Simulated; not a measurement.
**YNiB in the AlB2 type: electron–phonon coupling and resistivity**

Wanted: the electron–phonon coupling λ, α²F(ω) and the phonon-limited resistivity of YNiB in the AlB2 type, on meshes from cheap to dear.

Method: DFT PBEsol, scalar-relativistic, plane waves, PAW; PAW set soft_1.

The structure was built from a prototype and need not be the compound's stable phase.

## 1. Starting point

Symmetry: P-6m2, No. 187, hexagonal system. Conventional cell: a = 3.827 Å, b = 3.827 Å, c = 4.019 Å, α = 90.00°, β = 90.00°, γ = 120.00°. Y has 6 B at 2.99 Å and 6 Ni at 2.99 Å nearest. Nearest to B lie 3 Ni at 2.21 Å and 6 Y at 2.99 Å. Ni has 3 B at 2.21 Å and 6 Y at 2.99 Å nearest. Farther neighbours are not listed.

As a file:

```cif
data_structure
_symmetry_space_group_name_H-M 'P 1'
_symmetry_Int_Tables_number 1
_cell_length_a 3.8274
_cell_length_b 3.8274
_cell_length_c 4.0187
_cell_angle_alpha 90.000
_cell_angle_beta 90.000
_cell_angle_gamma 120.000
_cell_volume 50.98
loop_
_atom_site_label
_atom_site_type_symbol
_atom_site_fract_x
_atom_site_fract_y
_atom_site_fract_z
_atom_site_occupancy
Y1 Y 0.00000 0.00000 0.00000 1
B2 B 0.33333 0.66667 0.50000 1
Ni3 Ni 0.66667 0.33333 0.50000 1
```

## 2. Rough relaxation

The start is far from rest, so a relaxation with loose thresholds does the first part.

File input.yaml:

```yaml
crystal:
  lattice:
    - [3.82738, 0.0, 0.0]
    - [-1.91369, 3.31461, 0.0]
    - [0.0, 0.0, 4.01875]
  atoms:
    - { symbol: "Y", position: [0.0, 0.0, 0.0] }
    - { symbol: B, position: [0.33333333, 0.66666667, 0.5] }
    - { symbol: Ni, position: [0.66666667, 0.33333333, 0.5] }
kpoints:
  mp_grid: { grid: [6, 6, 6] }
hamiltonian:
  xc: pbesol
  pseudopotentials: { kind: paw, paw: { folder: soft_1 }, xc_functional: pbe }
scf:
  occupations: { method: gaussian, width: 0.1 }
output:
  forces: true
  stress: true
  eigenvalues: true
relax:
  adjacent_minimum: "off"
  f_tol: 0.05
  max_steps: 80
  cell: { stress_tol: 0.5 }
```

The run is started by

```bash
$ dft run input.yaml --threads 4 --pin off --max-ram 12288MiB --backend cpu --events-out ev --progress --plain --runs-dir out
```

Numbers of over 12 decimals in the logs are rounded to 6 here.

Log:

```text
The last accepted step is kept in <dir> (removed where the run ends without a failure and the disk answers)
Engine: dft, x86_64-unknown-linux-gnu
Pseudopotentials: kind: paw
Pseudopotential: Y, paw, valence charge 11, recommended cutoff 420 eV (normal), soft_1/Y.paw
Pseudopotential: B, paw, valence charge 3, recommended cutoff 420 eV (normal), soft_1/B.paw
Pseudopotential: Ni, paw, valence charge 18, recommended cutoff 420 eV (normal), soft_1/Ni.paw
Functional definition: PBEsol
  exchange = pbesol_x
  correlation = pbesol_c
Crystal: 3 atoms, lattice volume = 50.983 Å³
Basis set: ecut = 420 eV, 985 PW (Γ), exchange–correlation on 54×54×54 points (8 copies of the dense FFT grid, shifted against one another)
Bands: 20, of which v1, the nominal top of the filled ones, is band 16 counted from 1 (15 counted from 0)
Symmetry: 12 space group operations
Space group: P-6m2 (ITA 187), of the structure as read, at distance tolerance 3.7e-5 Å
k-points: 28 of 216 (time reversal used)
Non-local potential: Y, projectors of the file, l = 0: 3, l = 1: 2, l = 2: 2, l = 3: 1
Non-local potential: B, projectors of the file, l = 0: 2, l = 1: 2, l = 2: 1
Non-local potential: Ni, projectors of the file, l = 0: 3, l = 1: 2, l = 2: 3, l = 3: 1
PAW form: soft (Blöchl's): semilocal exchange-correlation on the pseudo side does not see the compensation charge
PAW frozen core: Y, regenerated for the run's functional, and the local potential with it (the file was generated under x = pbe(κ = 0.804, μ = 0.219515), c = pbe(β = 0.066725))
PAW frozen core: B, regenerated for the run's functional, and the local potential with it (the file was generated under x = pbe(κ = 0.804, μ = 0.219515), c = pbe(β = 0.066725))
PAW frozen core: Ni, regenerated for the run's functional, and the local potential with it (the file was generated under x = pbe(κ = 0.804, μ = 0.219515), c = pbe(β = 0.066725))
PAW one-centre angular grid: Y, 590 points (default); XC on 64 Gauss nodes
PAW one-centre angular grid: B, 110 points (default); XC on 64 Gauss nodes
PAW one-centre angular grid: Ni, 590 points (default); XC on 64 Gauss nodes
Initial density: superposition of atomic densities (chi_scale 0.1, normalization cell, long waves kept (reshape's long-wave potential 0.00 eV rms))
Initial wavefunctions: pseudopotential atomic-orbital guess
Functional: x = pbesol(κ = 0.804, μ = 0.123457), c = pbesol(β = 0.046)
SCF iter   1: F=—  HF=-9753.904781 eV  |F-HF|=—  |Δ(HF+E_count)|=         —  Δρ=1.10e-1  dr2=4.27e0  ethr=3.10e-3  ⟨swp⟩=4.6  Hψ=2195  notcnv=0
preconditioner: auto → Kerker (q_TF=auto, 2.525 Å⁻¹)  [metal: Δε(μ)=0.029 eV  Ē_g=10.289 eV  σ=0.100 eV  W_gap=0.16  n_scr=20 (ndim 8)  ℏωp=24.4 eV  f_vac=0.000  D(μ)=2.37/eV (n_scr^D=20)]
SCF iter   2: F=—  HF=-9753.538399 eV  |F-HF|=—  |Δ(HF+E_count)|=   3.66e-1  Δρ=3.26e-2  dr2=4.69e-1  ethr=3.10e-3  ⟨swp⟩=2.3  Hψ=1011  notcnv=0  defer=4
SCF iter   3: F=—  HF=-9753.472106 eV  |F-HF|=—  |Δ(HF+E_count)|=   6.63e-2  Δρ=5.47e-3  dr2=2.51e-2  ethr=1.46e-3  ⟨swp⟩=2.3  Hψ=825  notcnv=0  defer=5
SCF iter   4: F=—  HF=-9753.469764 eV  |F-HF|=—  |Δ(HF+E_count)|=   2.34e-3  Δρ=4.40e-3  dr2=1.01e-2  ethr=7.84e-5  ⟨swp⟩=2.3  Hψ=1119  notcnv=0  defer=6
SCF iter   5: F=—  HF=-9753.468961 eV  |F-HF|=—  |Δ(HF+E_count)|=   8.03e-4  Δρ=4.37e-4  dr2=1.69e-4  ethr=3.17e-5  ⟨swp⟩=1.0  Hψ=555  notcnv=0  defer=6
SCF iter   6: F=—  HF=-9753.468949 eV  |F-HF|=—  |Δ(HF+E_count)|=   1.15e-5  Δρ=1.96e-4  dr2=1.48e-5  ethr=5.27e-7  ⟨swp⟩=2.2  Hψ=795  notcnv=0  defer=6
SCF iter   7: F=—  HF=-9753.468974 eV  |F-HF|=—  |Δ(HF+E_count)|=   2.48e-5  Δρ=5.73e-5  dr2=1.60e-6  ethr=4.63e-8  ⟨swp⟩=2.1  Hψ=940  notcnv=0  defer=6
SCF iter   8: F=—  HF=-9753.468974 eV  |F-HF|=—  |Δ(HF+E_count)|=   1.00e-7  Δρ=1.33e-5  dr2=1.12e-7  ethr=5.00e-9  ⟨swp⟩=2.4  Hψ=884  notcnv=0  defer=6
SCF iter   9: F=-9753.468974 eV  HF=-9753.468974 eV  |F-HF|=3.09e-9  |Δ(HF+E_count)|=   2.33e-8  Δρ=3.56e-6  dr2=6.76e-9  ethr=3.13e-10  ⟨swp⟩=5.1  Hψ=1910  notcnv=0
SCF 1 converged in 9 iterations: F = -9753.468974 eV  dr2 = 6.76e-9
  greatest PAW one-centre occupation: 1.000 electrons in one spin orbital (limit 2), on the Ni atom at site 2 (counted from 0), in its partial waves of l = 1
relax step   1: F+E_penalty+E_count = -9753.46897384 eV  Δ(F+E_penalty+E_count) = +0.000e0 eV  max|allowed force component| = 5.551e-17 eV/Å  Δτ_max = 0.0000 Å  P = -16.746 GPa  Ω = 50.983 Å³  (9 SCF iters, dr2 threshold 1.00e-7 eV, accepted)
Crystal: 3 atoms, lattice volume = 44.744 Å³
Basis set: ecut = 420 eV, 877 PW (Γ), exchange–correlation on 54×54×54 points (8 copies of the dense FFT grid, shifted against one another)
Initial density: handed on by an earlier stage of this run
Initial wavefunctions: those handed on with the density
iter 1 solved again at ethr=2.29e-3 eV; its pass at ethr=3.10e-3 eV (dr2=7.32e-1 eV) is discarded
SCF iter   1: F=—  HF=-9753.985076 eV  |F-HF|=—  |Δ(HF+E_count)|=         —  Δρ=4.55e-2  dr2=7.33e-1  ethr=2.29e-3  ⟨swp⟩=1.0  Hψ=3239  notcnv=0
preconditioner: auto → Kerker (q_TF=auto, 2.580 Å⁻¹)  [metal: Δε(μ)=0.022 eV  Ē_g=10.649 eV  σ=0.100 eV  W_gap=0.12  n_scr=20 (ndim 8)  ℏωp=26.0 eV  f_vac=0.000  D(μ)=2.85/eV (n_scr^D=22)]
SCF iter   2: F=—  HF=-9753.932158 eV  |F-HF|=—  |Δ(HF+E_count)|=   5.29e-2  Δρ=1.49e-2  dr2=1.03e-1  ethr=2.29e-3  ⟨swp⟩=1.9  Hψ=649  notcnv=0
SCF iter   3: F=—  HF=-9753.920313 eV  |F-HF|=—  |Δ(HF+E_count)|=   1.18e-2  Δρ=3.85e-3  dr2=8.06e-3  ethr=3.20e-4  ⟨swp⟩=1.1  Hψ=780  notcnv=0
SCF iter   4: F=—  HF=-9753.919653 eV  |F-HF|=—  |Δ(HF+E_count)|=   6.60e-4  Δρ=9.43e-4  dr2=3.00e-4  ethr=2.52e-5  ⟨swp⟩=2.0  Hψ=682  notcnv=0  defer=2
SCF iter   5: F=—  HF=-9753.919592 eV  |F-HF|=—  |Δ(HF+E_count)|=   6.12e-5  Δρ=1.70e-4  dr2=1.60e-5  ethr=9.39e-7  ⟨swp⟩=2.6  Hψ=927  notcnv=0  defer=2
SCF iter   6: F=—  HF=-9753.919592 eV  |F-HF|=—  |Δ(HF+E_count)|=   8.23e-7  Δρ=5.05e-5  dr2=1.19e-6  ethr=4.99e-8  ⟨swp⟩=2.4  Hψ=895  notcnv=0  defer=2
SCF iter   7: F=-9753.919591 eV  HF=-9753.919591 eV  |F-HF|=5.52e-8  |Δ(HF+E_count)|=   3.81e-7  Δρ=1.75e-5  dr2=6.53e-8  ethr=9.37e-10  ⟨swp⟩=5.9  Hψ=2557  notcnv=0
SCF 2 converged in 7 iterations: F = -9753.919591 eV  dr2 = 6.53e-8
relax step   2: F+E_penalty+E_count = -9753.91959107 eV  Δ(F+E_penalty+E_count) = -4.506e-1 eV  max|allowed force component| = 7.247e-17 eV/Å  Δτ_max = 0.0000 Å  P = -5.310 GPa  Ω = 44.744 Å³  energy of the carried Pulay correction = +1.499e-3 eV  (7 SCF iters, dr2 threshold 3.00e-7 eV, accepted)
Crystal: 3 atoms, lattice volume = 42.471 Å³
Basis set: ecut = 420 eV, 829 PW (Γ), exchange–correlation on 54×54×54 points (8 copies of the dense FFT grid, shifted against one another)
iter 1 solved again at ethr=5.34e-4 eV; its pass at ethr=3.10e-3 eV (dr2=1.71e-1 eV) is discarded
SCF iter   1: F=—  HF=-9753.971791 eV  |F-HF|=—  |Δ(HF+E_count)|=         —  Δρ=2.24e-2  dr2=1.71e-1  ethr=5.34e-4  ⟨swp⟩=1.0  Hψ=3150  notcnv=0
preconditioner: auto → none  [metal: Δε(μ)=0.023 eV  Ē_g=10.836 eV  σ=0.100 eV  W_gap=0.13  n_scr=8 (ndim 8)  ℏωp=26.7 eV  f_vac=0.000  D(μ)=2.33/eV (n_scr^D=20)]
SCF iter   2: F=—  HF=-9753.957141 eV  |F-HF|=—  |Δ(HF+E_count)|=   1.46e-2  Δρ=5.54e-3  dr2=1.45e-2  ethr=5.34e-4  ⟨swp⟩=1.9  Hψ=642  notcnv=0
SCF iter   3: F=—  HF=-9753.955560 eV  |F-HF|=—  |Δ(HF+E_count)|=   1.58e-3  Δρ=1.59e-3  dr2=8.74e-4  ethr=4.53e-5  ⟨swp⟩=1.0  Hψ=561  notcnv=0
SCF iter   4: F=—  HF=-9753.955526 eV  |F-HF|=—  |Δ(HF+E_count)|=   3.41e-5  Δρ=2.68e-4  dr2=9.68e-6  ethr=2.73e-6  ⟨swp⟩=2.2  Hψ=758  notcnv=0
SCF iter   5: F=—  HF=-9753.955530 eV  |F-HF|=—  |Δ(HF+E_count)|=   3.71e-6  Δρ=3.69e-5  dr2=4.44e-7  ethr=3.03e-8  ⟨swp⟩=2.2  Hψ=989  notcnv=0
SCF iter   6: F=-9753.955530 eV  HF=-9753.955530 eV  |F-HF|=1.95e-8  |Δ(HF+E_count)|=   8.44e-8  Δρ=7.64e-6  dr2=3.02e-8  ethr=9.37e-10  ⟨swp⟩=5.0  Hψ=2451  notcnv=0
SCF 3 converged in 6 iterations: F = -9753.955530 eV  dr2 = 3.02e-8
relax step   3: F+E_penalty+E_count = -9753.95552984 eV  Δ(F+E_penalty+E_count) = -3.594e-2 eV  max|allowed force component| = 1.596e-16 eV/Å  Δτ_max = 0.0000 Å  P = +1.645 GPa  Ω = 42.471 Å³  energy of the carried Pulay correction = +2.092e-3 eV  (6 SCF iters, dr2 threshold 3.00e-7 eV, accepted)
[...]
relax step   4: F+E_penalty+E_count = -9753.96963326 eV  Δ(F+E_penalty+E_count) = -1.410e-2 eV  max|allowed force component| = 1.465e-16 eV/Å  Δτ_max = 0.0000 Å  P = +0.673 GPa  Ω = 42.844 Å³  energy of the carried Pulay correction = +1.989e-3 eV  (6 SCF iters, dr2 threshold 3.00e-7 eV, accepted)
[...]
relax step   5: F+E_penalty+E_count = -9753.94959116 eV  Δ(F+E_penalty+E_count) = +2.004e-2 eV  max|allowed force component| = 1.064e-16 eV/Å  Δτ_max = 0.0000 Å  P = +0.505 GPa  Ω = 43.183 Å³  energy of the carried Pulay correction = +1.888e-3 eV  (7 SCF iters, dr2 threshold 3.00e-7 eV, rejected (line search))
[...]
relax step   6: F+E_penalty+E_count = -9753.97437055 eV  Δ(F+E_penalty+E_count) = -4.737e-3 eV  max|allowed force component| = 1.264e-16 eV/Å  Δτ_max = 0.0000 Å  P = +0.026 GPa  Ω = 43.152 Å³  energy of the carried Pulay correction = +1.903e-3 eV  (8 SCF iters, accepted)
Basis set: ecut = 420 eV, 823 PW (Γ), exchange–correlation on 48×48×54 points (8 copies of the dense FFT grid, shifted against one another)
Initial wavefunctions: pseudopotential atomic-orbital guess (no wavefunctions were taken with the density)
iter 1 solved again at ethr=1.45e-8 eV; its pass at ethr=3.10e-3 eV (dr2=4.64e-6 eV) is discarded
SCF iter   1: F=—  HF=-9753.972751 eV  |F-HF|=—  |Δ(HF+E_count)|=         —  Δρ=2.24e-4  dr2=6.17e-6  ethr=1.45e-8  ⟨swp⟩=3.8  Hψ=4049  notcnv=0
preconditioner: auto → Kerker (q_TF=auto, 2.596 Å⁻¹)  [metal: Δε(μ)=0.071 eV  Ē_g=10.814 eV  σ=0.100 eV  W_gap=0.38  n_scr=20 (ndim 8)  ℏωp=26.5 eV  f_vac=0.000  D(μ)=1.06/eV (n_scr^D=8)]
SCF iter   2: F=—  HF=-9753.972770 eV  |F-HF|=—  |Δ(HF+E_count)|=   1.95e-5  Δρ=2.26e-4  dr2=1.14e-5  ethr=1.45e-8  ⟨swp⟩=2.0  Hψ=1000  notcnv=0
SCF iter   3: F=—  HF=-9753.972769 eV  |F-HF|=—  |Δ(HF+E_count)|=   8.99e-7  Δρ=5.96e-5  dr2=6.89e-7  ethr=1.45e-8  ⟨swp⟩=2.2  Hψ=766  notcnv=0
SCF iter   4: F=—  HF=-9753.972764 eV  |F-HF|=—  |Δ(HF+E_count)|=   5.17e-6  Δρ=1.10e-5  dr2=1.93e-8  ethr=2.15e-9  ⟨swp⟩=2.0  Hψ=750  notcnv=0
SCF iter   5: F=—  HF=-9753.972764 eV  |F-HF|=—  |Δ(HF+E_count)|=   5.00e-8  Δρ=5.38e-6  dr2=1.16e-8  ethr=6.04e-11  ⟨swp⟩=2.0  Hψ=1005  notcnv=0
SCF iter   6: F=-9753.972764 eV  HF=-9753.972764 eV  |F-HF|=9.46e-11  |Δ(HF+E_count)|=  6.64e-10  Δρ=5.54e-7  dr2=1.40e-10  ethr=9.37e-12  ⟨swp⟩=3.0  Hψ=1880  notcnv=0
SCF 7 converged in 6 iterations: F = -9753.972764 eV  dr2 = 1.40e-10
relax step   7: F+E_penalty+E_count = -9753.97276429 eV  Δ(F+E_penalty+E_count) = +1.606e-3 eV  max|allowed force component| = 1.295e-16 eV/Å  Δτ_max = 0.0000 Å  P = +0.014 GPa  Ω = 43.152 Å³  stress off target by 2.14e-1 GPa  SCF on the basis re-selected at this cell (its energy is not comparable with the rows above)  (6 SCF iters)
basis re-selected at this cell: Δ(F+E_penalty+E_count) = +1.606e-3 eV, ΔP = -0.012 GPa vs the last step (what re-selecting the basis moved, of the pressure what is left beyond the Pulay correction that the steps carried, after the strain that the cell walked since its last selection, with what the two solves' SCF thresholds leave and, on support functions, any second-order correction that the steps lacked; it is no measure of the basis error at this ecutwfc). The dense FFT grid was sized anew with the basis: this SCF ran on 24×24×27 points, the steps before it on 27×27×27, so part of this shift can come from that change (see relax.cell in the input reference). [rest of the remark cut]
SCF converged after 6 iterations
Free energy (F): -9753.972764 eV
Harris-Foulkes:  -9753.972764 eV  (|F-HF|=9.46e-11)
Internal energy: -9753.967443 eV  (E = F + TS)
E sigma→0 (E₀):  -9753.970104 eV
Entropy (-TS):   -0.005321 eV (-1.774 meV/atom)
Fermi energy:    13.277833 eV
--- Per-component energies (eV) ---
  E_band       = -426.179830
  E_kinetic    = 706.290474
  E_local      = -4361.283096  (includes V_loc(G=0)·N_el)
  E_nonlocal   = -79.544848
  E_hartree    = 2168.745392
  E_xc         = -323.296642
  E_vxc        = -390.543839  (∫ρ·V_xc dr)
  E_paw        = -4460.296307  (= ΣΔE_a)
  E_vpaw       = -638.589398  (= ΣTr[D̂ρ^β])
  E_aug_tail   = 0.000945  (compensation charges beyond the density's cutoff)
  E_ewald      = -3404.944135
  E_core_change = 0.360773  (= ΣΔE_core)
  E_smearing   = -0.005321  (= −TS)
  E_closure    = -0.000000  (closes the sum)
  Σ components = -9753.972764   (vs F -9753.972764, Δ=0.00e0)
--- Forces (eV/Å), atoms counted from 1 ---
  atom   1  Y      0.00000000    -0.00000000    -0.00000000
  atom   2  B      0.00000000    -0.00000000    -0.00000000
  atom   3  Ni    -0.00000000    -0.00000000    -0.00000000
  max |Σ_I F_I| component: 4.16e-16 eV/Å
--- Stress (GPa, compression-positive) ---
        0.128190       0.000000       0.000000
        0.000000       0.128190       0.000000
        0.000000       0.000000      -0.214476
  P = ⅓ Tr σ = 0.0140 GPa (0.140 kbar)
--- Band table (eV; the first three rows and the last of 28) ---
  k-point 0: bands = [... 12 lower, 11.1927, 11.1927, 13.2434, 14.1736, 14.4704, 14.4704, 17.9887, 17.9887]
  k-point 1: bands = [... 12 lower, 11.1598, 11.1598, 12.3616, 14.7039, 14.7039, 14.9645, 17.5303, 17.5303]
  k-point 2: bands = [... 12 lower, 11.0594, 11.0594, 11.6262, 15.3982, 15.3982, 15.9674, 17.0161, 17.0161]
  k-point 27: bands = [... 12 lower, 10.9838, 11.3042, 11.7941, 11.7990, 13.0817, 13.4327, 18.5082, 19.5694]
--- Relaxed structure (6 steps of the walk, 5 accepted, 1 SCFs on fresh bases) ---
  F+E_penalty+E_count = -9753.97276429 eV   max|allowed force component| = 1.295e-16 eV/Å   (the final SCF, on the basis selected at the relaxed cell)
  cell:  # Å, volume = 43.1521 Å³
    - [3.557687, 0, 0.0]
    - [-1.778844, 3.081048, 0.0]
    - [0.0, 0.0, 3.936734]
  atoms:
    - { symbol: Y, position: [0, 0, 0.0] }
    - { symbol: B, position: [0.333333, 0.666667, 0.5] }
    - { symbol: Ni, position: [0.666667, 0.333333, 0.5] }
```

It took 2.5 s on 4 threads of AMD EPYC 9B45 (Zen 5), shared host; peak memory 0.45 GiB; 8.4 s of CPU time.

This run has no spin polarisation, although Ni can carry a moment.

Relaxation path:

```csv
step,energy less that of the first step (eV),largest force component (eV/Å),pressure (GPa),volume (Å³)
1,0.0000,0.0000,-16.75,50.98
2,-0.4506,0.0000,-5.31,44.74
3,-0.4866,0.0000,1.65,42.47
4,-0.5007,0.0000,0.67,42.84
5,-0.4806,0.0000,0.50,43.18
6,-0.5054,0.0000,0.03,43.15
7*,-0.5038,0.0000,0.01,43.15
```

Relaxation steps marked * repeat the geometry before them on a plane-wave basis chosen anew for their cell, so energy and pressure can jump there. Relaxation step 5 was tried and not accepted.

The run keeps the 12 symmetry operations that it works with, so distortions that break them were not tested.

| conventional cell, symmetrised | before | after | change |
| --- | --- | --- | --- |
| a (Å) | 3.827 | 3.558 | -7.0 % |
| b (Å) | 3.827 | 3.558 | -7.0 % |
| c (Å) | 4.019 | 3.937 | -2.0 % |
| volume (Å³/atom) | 16.99 | 14.38 | -15.4 % |

The relaxed structure:

```xyz
3
Lattice="3.5577 0.0000 0.0000 -1.7788 3.0810 0.0000 0.0000 0.0000 3.9367" Properties=species:S:1:pos:R:3 pbc="T T T"
Y     0.0000    0.0000    0.0000
B     0.0000    2.0540    1.9684
Ni    1.7788    1.0270    1.9684
```

This step gave:

```
pressure          : 0.01397 GPa
volume per atom   : 14.38 Å³/atom
metallic on mesh  : yes
gap on the k-mesh : 0 eV
```

The largest force is now zero by symmetry and the largest stress component 0.21 GPa.

## 3. Relaxing cell and atoms

Lattice constant and positions set the bands and the force constants, so the cell is relaxed first.

input.yaml, the sections that differ from step 2:

```yaml
crystal:
  lattice:
    - [3.557687415, 0.0, 0.0]
    - [-1.7788437075, 3.0810476801, 0.0]
    - [0.0, 0.0, 3.936734054]
  atoms:
    - { symbol: "Y", position: [0.0, 0.0, 0.0] }
    - { symbol: B, position: [0.3333333333, 0.6666666667, 0.5] }
    - { symbol: Ni, position: [0.6666666667, 0.3333333333, 0.5] }
kpoints:
  mp_grid: { grid: [9, 9, 8] }
relax:
  adjacent_minimum: "off"
  f_tol: 0.005
  max_steps: 80
  cell: { stress_tol: 0.05 }
# hamiltonian, scf, output: as in step 2
```

Log:

```text
[the first part of the log is left out]
  E_paw        = -4460.228317  (= ΣΔE_a)
  E_vpaw       = -638.452772  (= ΣTr[D̂ρ^β])
  E_aug_tail   = 0.000926  (compensation charges beyond the density's cutoff)
  E_ewald      = -3406.769191
  E_core_change = 0.360773  (= ΣΔE_core)
  E_smearing   = -0.012975  (= −TS)
  E_closure    = 0.000000  (closes the sum)
  Σ components = -9753.937631   (vs F -9753.937631, Δ=0.00e0)
[...]
--- Stress (GPa, compression-positive) ---
       -0.000472      -0.000000       0.000000
       -0.000000      -0.000472       0.000000
        0.000000       0.000000      -0.001029
  P = ⅓ Tr σ = -0.0007 GPa (-0.007 kbar)
--- Band table (eV; the first three rows and the last of 60) ---
[...]
--- Relaxed structure (4 steps of the walk, 4 accepted, 1 SCFs on fresh bases) ---
[...]
cell:  # Å, volume = 43.1069 Å³
    - [3.563508, 6.46268192772301e-19, 0]
    - [-1.781754, 3.086089, 0]
    - [0, 0, 3.919768]
  atoms:
    - { symbol: Y, position: [0, 0, 0] }
    - { symbol: B, position: [0.333333, 0.666667, 0.5] }
    - { symbol: Ni, position: [0.666667, 0.333333, 0.5] }
```

Run time: 3.5 s. Hardware: 4 threads; peak memory 0.48 GiB.

Step by step:

| step | energy less that of the first step (eV) | largest force component (eV/Å) | pressure (GPa) | volume (Å³) |
| --- | --- | --- | --- | --- |
| 1 | 0.0000 | 0.0000 | -0.07 | 43.15 |
| 2 | -0.0002 | 0.0000 | 0.28 | 43.03 |
| 3 | -0.0002 | 0.0000 | -0.13 | 43.14 |
| 4 | -0.0003 | 0.0000 | 0.00 | 43.11 |
| 5 | -0.0002 | 0.0000 | 0.00 | 43.11 |

The log counts 1 steps on a newly chosen plane-wave basis, not all of them marked here; energy and pressure can jump at such steps.

```
conventional cell, symmetrised  before  after  change
                         a (Å)   3.558  3.564  +0.2 %
                         b (Å)   3.558  3.564  +0.2 %
                         c (Å)   3.937  3.920  -0.4 %
              volume (Å³/atom)   14.38  14.37  -0.1 %
```

Final coordinates:

```cif
data_structure
_symmetry_space_group_name_H-M 'P 1'
_symmetry_Int_Tables_number 1
_cell_length_a 3.5635
_cell_length_b 3.5635
_cell_length_c 3.9198
_cell_angle_alpha 90.000
_cell_angle_beta 90.000
_cell_angle_gamma 120.000
_cell_volume 43.11
loop_
_atom_site_label
_atom_site_type_symbol
_atom_site_fract_x
_atom_site_fract_y
_atom_site_fract_z
_atom_site_occupancy
Y1 Y 0.00000 0.00000 0.00000 1
B2 B 0.33333 0.66667 0.50000 1
Ni3 Ni 0.66667 0.33333 0.50000 1
```

Numbers from this step:

* pressure: -6.58e-4 GPa
* volume per atom: 14.37 Å³/atom

The largest force is now zero by symmetry and the largest stress component 0.0010 GPa.

[end of part 1 of 4]

[Logs are printed without paths, hosts, clocks, repeated set-up lines and the standing remarks that a program may print on its own settings, such as how far it seeks lower states.]

[Hosts, paths, dates, database ids (printed as entryN), source tags and the programs' standing remarks are cut or masked in the printed files.]
